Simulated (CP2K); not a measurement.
Consider hydroxide trihydrate at its PBE geometry (Å).

```xyz
11

O    -0.3651   -1.3279   -0.3209
O    -1.0075    0.5907    1.4211
O     1.7542    0.0401    0.4179
O    -0.2735    1.0543   -1.4312
H    -0.6122   -2.2388   -0.5379
H    -0.9909   -0.2462    0.8482
H    -0.0414    0.7027    1.5314
H     1.0847   -0.6939    0.2028
H     1.4889    0.6791   -0.2741
H    -0.6887    1.3838   -0.6091
H    -0.3483    0.0561   -1.2482
```

Method: CP2K XAS_TDP, all-electron GAPW, PBEh(45%), aug-cc-pVDZ, TDA, GW2X-corrected core level, no relativity.

**Question.** Predict the bright core excitations at the O K edge.

Leading lines: O1 531.58 eV, O2 534.86 eV, O3 534.71 eV and O4 534.76 eV. The leading line of an atom is its first one with 35 % of the strongest within 2.5 eV of its lowest line over the strength cut. Core ionisation energies at this level: O2 533.26, O3 533.05, O1 530.43 and O4 533.15 eV.

The first six lines of each atom computed with a strength over 0.0015:

```
                                        atom  energy (eV)  states  strength, one atom  above the computed threshold
           O1 (bonded to H, takes 3 H bonds)       531.58       1              0.0089                           yes
                                                   532.97       1              0.0023                           yes
                                                   533.18       2              0.0098                           yes
                                                   534.51       1              0.0114                           yes
                                                   535.95       1              0.0103                           yes
                                                   535.97       1              0.0100                           yes
O2 (bonded to 2 H, gives 2 H bonds, takes 1)       534.86       1              0.0023                           yes
                                                   535.66       1              0.0035                           yes
                                                   535.90       1              0.0045                           yes
                                                   536.05       1              0.0033                           yes
                                                   537.64       1              0.0181                           yes
                                                   538.42       1              0.0089                           yes
O3 (bonded to 2 H, gives 2 H bonds, takes 1)       534.71       1              0.0018                           yes
                                                   535.47       1              0.0031                           yes
                                                   535.70       1              0.0044                           yes
                                                   535.85       1              0.0030                           yes
                                                   537.55       1              0.0180                           yes
                                                   538.24       1              0.0092                           yes
O4 (bonded to 2 H, gives 2 H bonds, takes 1)       534.76       1              0.0024                           yes
                                                   535.55       1              0.0032                           yes
                                                   535.81       1              0.0044                           yes
                                                   535.93       1              0.0032                           yes
                                                   537.54       1              0.0185                           yes
                                                   538.36       1              0.0082                           yes
```

Lines are vertical, at one geometry, with no vibrational structure. GW2X ionisation energies and lines can be off by 1 to 2 eV either way, and a good line position may hide errors that cancel. These values hold no scalar relativity, about 0.4 eV for O 1s. Rydberg lines, and the discretised continuum above threshold, depend on the basis and the box. This is one low-energy arrangement of the cluster, relaxed without a dispersion correction; others exist. The ion (charge -1) is isolated, with no counter-ion or solvent. In an isolated anion many lines lie above the ionisation threshold and are held only by the finite basis.

Measured cost: 25 s on 2 threads of Arm Neoverse V2, shared host (CP2K, core-level spectrum, PBEh(45%), all-electron, H7O4, 11 atoms, charge -1, basis aug-cc-pVDZ).

[Banner, clock and machine lines of the logs are left out without a mark of their own.]

[Logs are printed without paths, hosts, clocks, repeated set-up lines and the standing remarks that a program may print on its own settings, such as how far it seeks lower states.]

[Hosts, paths, dates, database ids (printed as entryN), source tags and the programs' standing remarks are cut or masked in the printed files.]
